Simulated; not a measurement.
# Stack of 2H-CrOSe under HfSi2N4, upper layer turned by 180° in a perpendicular field

What dipole does a perpendicular field induce in the stack of 2H-CrOSe under HfSi2N4, upper layer turned by 180°? A positive field points along +c.

Main program and level: unnamed code; plane-wave DFT, PBE-D4, built-in PAW, in the first sound run; inputs show where later runs differ.

### 1. Starting point

The cell holds 10 atoms: 1 Se, 1 Cr, 1 O, 4 N, 2 Si and 1 Hf. Cell: a = 2.923 Å, b = 2.923 Å, c = 31.252 Å, α = 90.0°, β = 90.0°, γ = 120.0°. Regions: layer 1: 2H-CrOSe, 3 atoms (1 Se, 1 Cr and 1 O); layer 2: HfSi2N4, 7 atoms (4 N, 2 Si and 1 Hf). Vacuum lies along c.

Coordinates:

```xyz
10
Lattice="2.9234 0.0000 0.0000 -1.4617 2.5317 0.0000 0.0000 0.0000 31.2516" Properties=species:S:1:pos:R:3
Se    0.0000    1.6878    9.0000
Cr    0.0000    0.0000   10.8029
O     0.0000    1.6878   11.7375
N     0.0000    1.6878   14.7875
Si    0.0000    0.0000   15.2569
N     0.0000    0.0000   17.0069
Hf    0.0000    1.6878   18.5196
N     0.0000    0.0000   20.0322
Si    0.0000    0.0000   21.7822
N     0.0000    1.6878   22.2516
```

### 2. Relaxation

The starting cell is a guess, so the in-plane lattice and the atoms are relaxed first, with the slab cut off from its images along the normal. The program lengthens the vector along the normal by itself, so c and the volume that it reports differ from the typed ones.

Contents of input.yaml:

```yaml
crystal:
  lattice:
    - [2.923391, 0.0, 0.0]
    - [-1.4616955, 2.5317308712, 0.0]
    - [0.0, 0.0, 31.2516280649]
  atoms:
    - { symbol: Se, position: [0.3333333333, 0.6666666667, 0.2879849965] }
    - { symbol: Cr, position: [0.0, 0.0, 0.3456751604] }
    - { symbol: O, position: [0.3333333333, 0.6666666667, 0.3755796534] }
    - { symbol: "N", position: [0.3333333333, 0.6666666667, 0.4731745689] }
    - { symbol: Si, position: [0.0, 0.0, 0.4881956193] }
    - { symbol: "N", position: [0.0, 0.0, 0.544192702] }
    - { symbol: Hf, position: [0.3333333333, 0.6666666667, 0.5925947862] }
    - { symbol: "N", position: [0.0, 0.0, 0.6409968704] }
    - { symbol: Si, position: [0.0, 0.0, 0.696993953] }
    - { symbol: "N", position: [0.3333333333, 0.6666666667, 0.7120150035] }
  periodic: [true, true, false]
kpoints:
  mp_grid: { grid: [12, 12, 1] }
hamiltonian:
  xc: pbe
  dispersion: d4
scf:
  occupations: { method: fermi_dirac, width: 0.05 }
  convergence: { dr2_threshold: 1.0e-09 }
relax:
  f_tol: 0.004
  max_steps: 90
  cell: {}
output:
  write_potential: true
  write_density: true
  volumetric_format: npy
```

Run with:

```console
> dft run input.yaml --threads 4 --pin off --max-ram 6144MiB --backend cpu --events-out ev --progress --plain --runs-dir out
```

Numbers of over 12 decimals in the logs are rounded to 6 here.

Output:

```text
Warning: crystal.periodic: the lattice vector that does not repeat stood 0.000° off the slab's normal, 31.252 Å along it as the deck builds it. The run solves the slab on a vector along the normal, 50.303 Å long, with every atom where it was (on the deck's vector they left 18.00 Å outside them, and the widest stretch free of ions among them is 3.05 Å). A fractional position that the run reports is one of the run's ce [...]
Warning: relax.cell: scf.convergence.dr2_threshold = 1e-9 eV is looser than the 1.84966579428e-10 eV advised for a relaxation that steers and ends on the stress (1e-10 eV for each atom of the cell: 10, times the square of relax.cell.stress_2d_tol = 0.05 N/m over 23.3 Å (the atoms' height at the walk's start and 5 Å past either face), 2.150e-2 GPa, over a crystal's default 0.05). What an SCF threshold leaves in a stress goes as its square root, and in the free energy as the threshold itself, and one threshold admits the most on a small cell: [figures from the program's tests cut] Set scf.convergence.dr2_threshold to 1.84966579428e-10 eV or tighter. [rest of the remark cut]
crystal.periodic: the lattice vector that does not repeat stood 0.000° off the slab's normal, 31.252 Å along it as the deck builds it. The run solves the slab on a vector along the normal, 50.303 Å long, with every atom where it was (on the deck's vector they left 18.00 Å outside them, and the widest stretch free of ions among them is 3.05 Å). A fractional position that the run reports is one of the run's cell, which [...]
Engine: dft, x86_64-unknown-linux-gnu
Pseudopotentials: kind: paw
Pseudopotential: Se, paw, valence charge 16, recommended cutoff 420 eV (normal), Se.paw
Pseudopotential: Cr, paw, valence charge 14, recommended cutoff 420 eV (normal), Cr.paw
Pseudopotential: O, paw, valence charge 6, recommended cutoff 420 eV (normal), O.paw
Pseudopotential: N, paw, valence charge 5, recommended cutoff 420 eV (normal), N.paw
Pseudopotential: Si, paw, valence charge 4, recommended cutoff 420 eV (normal), Si.paw
Pseudopotential: Hf, paw, valence charge 26, recommended cutoff 420 eV (normal), Hf.paw
Functional definition: PBE
  parameter kappa = 0.804
  parameter beta = 0.066725
  exchange = pbe_x(kappa = kappa, mu = beta*pi^2/3)
  correlation = pbe_c(beta = beta)
Crystal: 10 atoms, lattice volume = 372.306 Å³
Basis set: ecut = 420 eV, 7201 PW (Γ), exchange–correlation on 40×40×720 points (8 copies of the dense FFT grid, shifted against one another)
Bands: 55, of which v1, the nominal top of the filled ones, is band 45 counted from 1 (44 counted from 0)
Symmetry: 6 space group operations
Space group: P3m1 (ITA 156), of the structure as read, at distance tolerance 7.2e-5 Å
k-points: 19 of 144 (time reversal used)
Non-local potential: Se, projectors of the file, l = 0: 2, l = 1: 2, l = 2: 3, l = 3: 1
Non-local potential: Cr, projectors of the file, l = 0: 3, l = 1: 2, l = 2: 3, l = 3: 1
Non-local potential: O, projectors of the file, l = 0: 2, l = 1: 2, l = 2: 1
Non-local potential: N, projectors of the file, l = 0: 2, l = 1: 2, l = 2: 1
Non-local potential: Si, projectors of the file, l = 0: 2, l = 1: 2, l = 2: 2
Non-local potential: Hf, projectors of the file, l = 0: 3, l = 1: 2, l = 2: 2, l = 3: 3
PAW form: soft (Blöchl's): semilocal exchange-correlation on the pseudo side does not see the compensation charge
PAW one-centre angular grid: Se, 590 points (default); XC on 64 Gauss nodes
PAW one-centre angular grid: Cr, 590 points (default); XC on 64 Gauss nodes
PAW one-centre angular grid: O, 110 points (default); XC on 64 Gauss nodes
PAW one-centre angular grid: N, 110 points (default); XC on 64 Gauss nodes
PAW one-centre angular grid: Si, 110 points (default); XC on 64 Gauss nodes
PAW one-centre angular grid: Hf, 590 points (default); XC on 64 Gauss nodes
Initial density: superposition of atomic densities (neutral atoms: chi_scale 0, normalization atom), corrected by the library's trained network
Initial wavefunctions: pseudopotential atomic-orbital guess
Functional: x = pbe(κ = 0.804, μ = 0.219515), c = pbe(β = 0.066725)
SCF iter   1: F=—  HF=-27951.388512 eV  |F-HF|=—  |Δ(HF+E_count)|=         —  Δρ=1.04e-2  dr2=3.25e0  ethr=1.77e-3  ⟨swp⟩=15.0  Hψ=7596  notcnv=0  defer=15
preconditioner: auto → LDOS  [metal: Δε(μ)=0.024 eV  Ē_g=10.958 eV  σ=0.050 eV  W_gap=0.12  n_scr=34 (ndim 8)  ℏωp=15.4 eV  f_vac=0.671  D(μ)=2.31/eV (n_scr^D=16)  β→1.0]
SCF iter   2: F=—  HF=-27951.369656 eV  |F-HF|=—  |Δ(HF+E_count)|=   1.89e-2  Δρ=1.07e-2  dr2=1.29e0  ethr=1.77e-3  ⟨swp⟩=2.9  Hψ=1407  notcnv=0  defer=51
SCF iter   3: F=—  HF=-27951.327706 eV  |F-HF|=—  |Δ(HF+E_count)|=   4.19e-2  Δρ=3.05e-3  dr2=1.00e-1  ethr=1.44e-3  ⟨swp⟩=3.0  Hψ=1279  notcnv=0  defer=51
SCF iter   4: F=—  HF=-27951.322959 eV  |F-HF|=—  |Δ(HF+E_count)|=   4.75e-3  Δρ=8.26e-4  dr2=7.85e-3  ethr=1.11e-4  ⟨swp⟩=3.1  Hψ=1921  notcnv=0  defer=51
SCF iter   5: F=—  HF=-27951.323215 eV  |F-HF|=—  |Δ(HF+E_count)|=   2.57e-4  Δρ=3.58e-4  dr2=1.01e-3  ethr=8.72e-6  ⟨swp⟩=3.1  Hψ=1868  notcnv=0  defer=49
SCF iter   6: F=—  HF=-27951.323138 eV  |F-HF|=—  |Δ(HF+E_count)|=   7.69e-5  Δρ=1.44e-4  dr2=1.58e-4  ethr=1.12e-6  ⟨swp⟩=3.4  Hψ=2146  notcnv=0  defer=49
SCF iter   7: F=—  HF=-27951.323169 eV  |F-HF|=—  |Δ(HF+E_count)|=   3.06e-5  Δρ=4.78e-5  dr2=2.00e-5  ethr=1.75e-7  ⟨swp⟩=3.3  Hψ=1951  notcnv=0  defer=49
SCF iter   8: F=—  HF=-27951.323080 eV  |F-HF|=—  |Δ(HF+E_count)|=   8.93e-5  Δρ=2.21e-5  dr2=8.77e-6  ethr=2.22e-8  ⟨swp⟩=3.2  Hψ=2216  notcnv=0  defer=49
SCF iter   9: F=—  HF=-27951.323080 eV  |F-HF|=—  |Δ(HF+E_count)|=   4.39e-9  Δρ=8.49e-6  dr2=1.36e-6  ethr=9.75e-9  ⟨swp⟩=2.1  Hψ=1374  notcnv=0  defer=49
SCF iter  10: F=—  HF=-27951.323138 eV  |F-HF|=—  |Δ(HF+E_count)|=   5.80e-5  Δρ=3.46e-6  dr2=7.06e-8  ethr=1.51e-9  ⟨swp⟩=3.1  Hψ=1966  notcnv=0  defer=49
SCF iter  11: F=—  HF=-27951.323138 eV  |F-HF|=—  |Δ(HF+E_count)|=   5.60e-8  Δρ=1.26e-6  dr2=1.22e-8  ethr=7.85e-11  ⟨swp⟩=3.5  Hψ=2539  notcnv=0  defer=49
SCF iter  12: F=-27951.323138 eV  HF=-27951.323138 eV  |F-HF|=3.06e-8  |Δ(HF+E_count)|=   6.05e-8  Δρ=4.79e-7  dr2=9.49e-10  ethr=1.11e-12  ⟨swp⟩=12.2  Hψ=10935  notcnv=0
[...]
eigensolver tolerance schedule: the retry pair's looser diagonalisation over-reported the residual by 1544.35 of it (diagonalisation noise at 0.18 of the residual, at the tolerance the schedule requests for it); recorded, not acted on — ethr = c·dr2/N_el stays at c = 1.0e-1
preconditioner: auto → LDOS  [metal: Δε(μ)=0.018 eV  Ē_g=10.940 eV  σ=0.050 eV  W_gap=0.09  n_scr=34 (ndim 8)  ℏωp=15.0 eV  f_vac=0.682  D(μ)=2.02/eV (n_scr^D=14)  β→1.0]
SCF iter   2: F=—  HF=-27953.027414 eV  |F-HF|=—  |Δ(HF+E_count)|=   9.49e-4  Δρ=4.24e-6  dr2=1.82e-7  ethr=1.94e-10  ⟨swp⟩=6.2  Hψ=4411  notcnv=0  defer=1
SCF iter   3: F=—  HF=-27953.027414 eV  |F-HF|=—  |Δ(HF+E_count)|=   1.39e-7  Δρ=6.39e-6  dr2=1.56e-6  ethr=1.94e-10  ⟨swp⟩=3.6  Hψ=2069  notcnv=0  defer=1  recentre
SCF iter   4: F=—  HF=-27953.027401 eV  |F-HF|=—  |Δ(HF+E_count)|=   1.23e-5  Δρ=2.69e-6  dr2=5.93e-8  ethr=1.94e-10  ⟨swp⟩=3.8  Hψ=2280  notcnv=0  defer=1
SCF iter   5: F=—  HF=-27953.027411 eV  |F-HF|=—  |Δ(HF+E_count)|=   9.85e-6  Δρ=8.34e-7  dr2=1.29e-9  ethr=6.59e-11  ⟨swp⟩=2.9  Hψ=1626  notcnv=0  defer=1
iter 6 met the thresholds in force, and the SCF goes on: an eigenvalue changes by 3.35 meV, over its tolerance of 1.14 meV (output.eigenvalues, Limitations)
SCF iter   6: F=-27953.027414 eV  HF=-27953.027413 eV  |F-HF|=3.01e-7  |Δ(HF+E_count)|=   2.01e-6  Δρ=3.25e-7  dr2=4.24e-10  ethr=1.11e-12  ⟨swp⟩=24.4  Hψ=10666  notcnv=0
iter 7 met the thresholds in force, and the SCF goes on: an eigenvalue changes by 6.46 meV, over its tolerance of 1.08 meV (output.eigenvalues, Limitations)
SCF iter   7: F=-27953.027414 eV  HF=-27953.027413 eV  |F-HF|=6.54e-8  |Δ(HF+E_count)|=   2.37e-7  Δρ=1.20e-7  dr2=8.75e-11  ethr=1.00e-12  ⟨swp⟩=14.3  Hψ=8465  notcnv=0
Mixer restart at iter 7: flushing history
SCF iter   8: F=-27953.027414 eV  HF=-27953.027414 eV  |F-HF|=2.04e-9  |Δ(HF+E_count)|=   6.51e-8  Δρ=2.42e-7  dr2=1.32e-9  ethr=1.00e-12  ⟨swp⟩=2.0  Hψ=1364  notcnv=0  κ⁻¹=1.0e0(r=1)
SCF iter   9: F=-27953.027414 eV  HF=-27953.027414 eV  |F-HF|=2.84e-10  |Δ(HF+E_count)|=  6.55e-11  Δρ=1.15e-7  dr2=2.59e-10  ethr=1.00e-12  ⟨swp⟩=13.1  Hψ=8158  notcnv=0
WARN: dispersion: an atom stands within reach of a switch of its C6 between two reference coordination numbers of its element: through that C6 alone, e_disp changes by 0.025 eV or more while the distances to its neighbours run over a stretch of 0.05 Å that contains this geometry (sites counted from 0 in the run's list of atoms or, in a supercell that it derives, in that cell's: here a list of 10) — site 1 (Cr): coordination number 6.995 (about 6.48 to 7.51 with every neighbour 0.05 Å farther or nearer), switch near 7.346 between the references 5.099 (weight 1.00) and 9.593 (weight 0.00), e_disp changing by some 0.18 eV. [rest of the remark cut]
SCF 12 converged in 9 iterations: F = -27953.027414 eV  dr2 = 2.59e-10
relax step  12: F+E_penalty+E_count = -27953.02741351 eV  Δ(F+E_penalty+E_count) = -4.615e-4 eV  max|allowed force component| = 1.707e-3 eV/Å  Δτ_max = 0.0000 Å  P = +0.025 N/m  Ω = 390.677 Å³  fix = [c, alpha, beta]  reactions: c +0.000 N/m  stress off target by 2.47e-2 N/m on what of the cell is left free  SCF on the basis re-selected at this cell (its energy is not comparable with the rows above)  (9 SCF iters)
basis re-selected at this cell: Δ(F+E_penalty+E_count) = -4.615e-4 eV, ΔP = +0.004 N/m vs the last step (what re-selecting the basis moved, of the pressure what is left beyond the Pulay correction that the steps carried, after the strain that the cell walked since its last selection, with what the two solves' SCF thresholds leave and, on support functions, any second-order correction that the steps lacked; it is no m [...]
WARN: The output density's exchange-correlation potential varies sharply where the density is thin. Do not read a vacuum level from v_tot or v_xc, or from such a field of the output density. On a cell that repeats whose density bears no net charge and no dipole along the vacuum's axis use v_es (v_loc + v_h of the components); under efield.dipole_correction with no amplitude use v_es + v_field, which holds any externa [...]
SCF converged after 9 iterations
an eigenvalue changed by more than its tolerance at an iteration that met the thresholds in force, so the SCF went on 2 times, its first undamped step at iteration 7: the last check found none over its tolerance
Free energy (F): -27953.027414 eV
Harris-Foulkes:  -27953.027414 eV  (|F-HF|=2.84e-10)
Internal energy: -27953.011588 eV  (E = F + TS)
E sigma→0 (E₀):  -27953.019501 eV
Entropy (-TS):   -0.015826 eV (-1.583 meV/atom)
Fermi energy:    -5.138965 eV
--- Per-component energies (eV) ---
  E_band       = -2141.008503
  E_kinetic    = 1685.122089
  E_local      = -733642.211140  (includes V_loc(G=0)·N_el)
  E_nonlocal   = -1482.143916
  E_hartree    = 365530.533094
  E_xc         = -974.766794
  E_vxc        = -1044.273271  (∫ρ·V_xc dr)
  E_paw        = -11728.507575  (= ΣΔE_a)
  E_vpaw       = 1281.429666  (= ΣTr[D̂ρ^β])
  E_aug_tail   = 0.002675  (compensation charges beyond the density's cutoff)
  E_ewald      = 352661.682194
  E_disp       = -2.722214  (pairwise vdW)
  E_smearing   = -0.015826  (= −TS)
  E_closure    = -0.000000  (closes the sum)
  Σ components = -27953.027414   (vs F -27953.027414, Δ=0.00e0)
--- Forces (eV/Å), atoms counted from 1 ---
  atom   1  Se     0.00000000     0.00000000     0.00170744
  atom   2  Cr     0.00000000    -0.00000000     0.00010366
  atom   3  O      0.00000000     0.00000000    -0.00162095
  atom   4  N      0.00000000    -0.00000000     0.00065443
  atom   5  Si     0.00000000     0.00000000    -0.00047453
  atom   6  N      0.00000000    -0.00000000    -0.00031176
  atom   7  Hf    -0.00000000    -0.00000000     0.00031545
  atom   8  N      0.00000000    -0.00000000    -0.00002027
  atom   9  Si     0.00000000     0.00000000    -0.00050606
  atom  10  N      0.00000000    -0.00000000     0.00016099
  max |Σ_I F_I| component: 8.40e-6 eV/Å
--- 2D stress c σ (N/m, compression-positive) ---
        0.024745       0.000000      -0.000000
        0.000000       0.024745       0.000000
       -0.000000       0.000000       0.000000
  P = ½ c Tr σ = 0.0247 N/m
--- Band table (eV; the first three rows and the last of 19) ---
  k-point 0: bands = [... 41 lower, -6.3787, -6.1565, -6.1565, -4.7525, -3.6109, -3.6109, -2.7895, -2.4271, ... 6 higher]
  k-point 1: bands = [... 41 lower, -6.4444, -6.2780, -6.1441, -4.8738, -3.6903, -3.5895, -3.0314, -2.7410, ... 6 higher]
  k-point 2: bands = [... 41 lower, -6.7032, -6.5875, -6.2056, -5.2533, -4.1698, -3.6532, -3.5645, -3.0786, ... 6 higher]
  k-point 18: bands = [... 41 lower, -7.4466, -6.2464, -6.2082, -5.3860, -5.2320, -4.0588, -3.8079, -3.1472, ... 6 higher]
  the weakly bound empty levels are not read free of the cell's end (no_gap_told)
--- Relaxed structure (10 steps of the walk, 10 accepted, 2 SCFs on fresh bases) ---
  F+E_penalty+E_count = -27953.02741351 eV   max|allowed force component| = 1.707e-3 eV/Å   (the final SCF, on the basis selected at the relaxed cell)
  cell:  # Å, volume = 390.6775 Å³
    - [2.994648, 0, 0]
    - [-1.497324, 2.593441, 0]
    - [0, 0, 50.303256]
  atoms:
    - { symbol: Se, position: [0.333333, 0.666667, 0.183771] }
    - { symbol: Cr, position: [6.450304940478866e-18, -3.700743415524894e-17, 0.217680] }
    - { symbol: O, position: [0.333333, 0.666667, 0.236529] }
    - { symbol: N, position: [0.333333, 0.666667, 0.297460] }
    - { symbol: Si, position: [8.28574212166357e-18, -3.7007434155248937e-17, 0.307055] }
    - { symbol: N, position: [7.779074858436982e-18, -3.700743415524894e-17, 0.341614] }
    - { symbol: Hf, position: [0.333333, 0.666667, 0.366571] }
    - { symbol: N, position: [-1.4758799401832113e-17, -3.700743415524893e-17, 0.391538] }
    - { symbol: Si, position: [-1.5266927255483908e-17, -3.700743415524895e-17, 0.426097] }
    - { symbol: N, position: [0.333333, 0.666667, 0.435798] }
```

The job ended after 5.8 min (4 threads of AMD EPYC 7R43, shared host; peak memory 1.1 GiB; 20 min of CPU time).

This run has no spin polarisation, although Cr can carry a moment.

Step by step:

```tsv
step	energy less that of the first step (eV)	largest force component (eV/Å)	volume (Å³)
1	0.0000	4.0661	372.31
2	-1.3318	0.8411	378.76
3	-1.4969	1.2468	403.89
4	-1.5487	1.1435	398.28
5	-1.6716	0.1323	393.70
6	-1.6829	0.0602	390.41
7	-1.6836	0.0147	390.09
8	-1.6836	0.0055	390.16
9	-1.6836	0.0008	390.17
10*	-1.7041	0.0014	390.17
11	-1.7038	0.0017	390.68
12*	-1.7043	0.0017	390.68
```

Relaxation steps marked * repeat the geometry before them on a plane-wave basis chosen anew for their cell, so energy and pressure can jump there.

Forces are held to the 6 operations that the run works with; a distortion that breaks them can't arise in this run.

```tsv
cell as run	before	after	change
a (Å)	2.923	2.995	+2.4 %
b (Å)	2.923	2.995	+2.4 %
```

The atoms that moved most (Å, along periodic axes as changes of fractional coordinates times the final cell, across vacuum about the mean position):

```tsv
atom	dx	dy	dz	length
Si9	0.000	0.000	-0.348	0.348
N8	0.000	0.000	-0.337	0.337
N10	0.000	0.000	-0.330	0.330
Se1	0.000	0.000	0.244	0.244
Si5	0.000	0.000	0.189	0.189
N6	0.000	0.000	0.177	0.177
N4	0.000	0.000	0.176	0.176
O3	0.000	0.000	0.161	0.161
```

The relaxed structure:

```xyz
10
Lattice="2.9946 0.0000 0.0000 -1.4973 2.5934 0.0000 0.0000 0.0000 50.3033" Properties=species:S:1:pos:R:3
Se    0.0000    1.7290    9.2443
Cr    0.0000    0.0000   10.9500
O     0.0000    1.7290   11.8982
N     0.0000    1.7290   14.9632
Si    0.0000    0.0000   15.4459
N     0.0000    0.0000   17.1843
Hf    0.0000    1.7290   18.4397
N     0.0000    0.0000   19.6956
Si    0.0000    0.0000   21.4341
N     0.0000    1.7290   21.9220
```

Numbers from this step:

| Item | Value |
| --- | --- |
| energy at zero smearing | -27953.0195 eV |

The lattice constant a goes from 2.923 to 2.995 Å.

[end of part 1 of 3]

[Logs are printed without paths, hosts, clocks, repeated set-up lines and the standing remarks that a program may print on its own settings, such as how far it seeks lower states.]

[Hosts, paths, dates, database ids (printed as entryN), source tags and the programs' standing remarks are cut or masked in the printed files.]

[Maps of the electrostatic potential energy from the program leave out the sawtooth potential of an applied field or a dipole correction, so their vacuum need not be flat; planar profiles and work functions include it.]
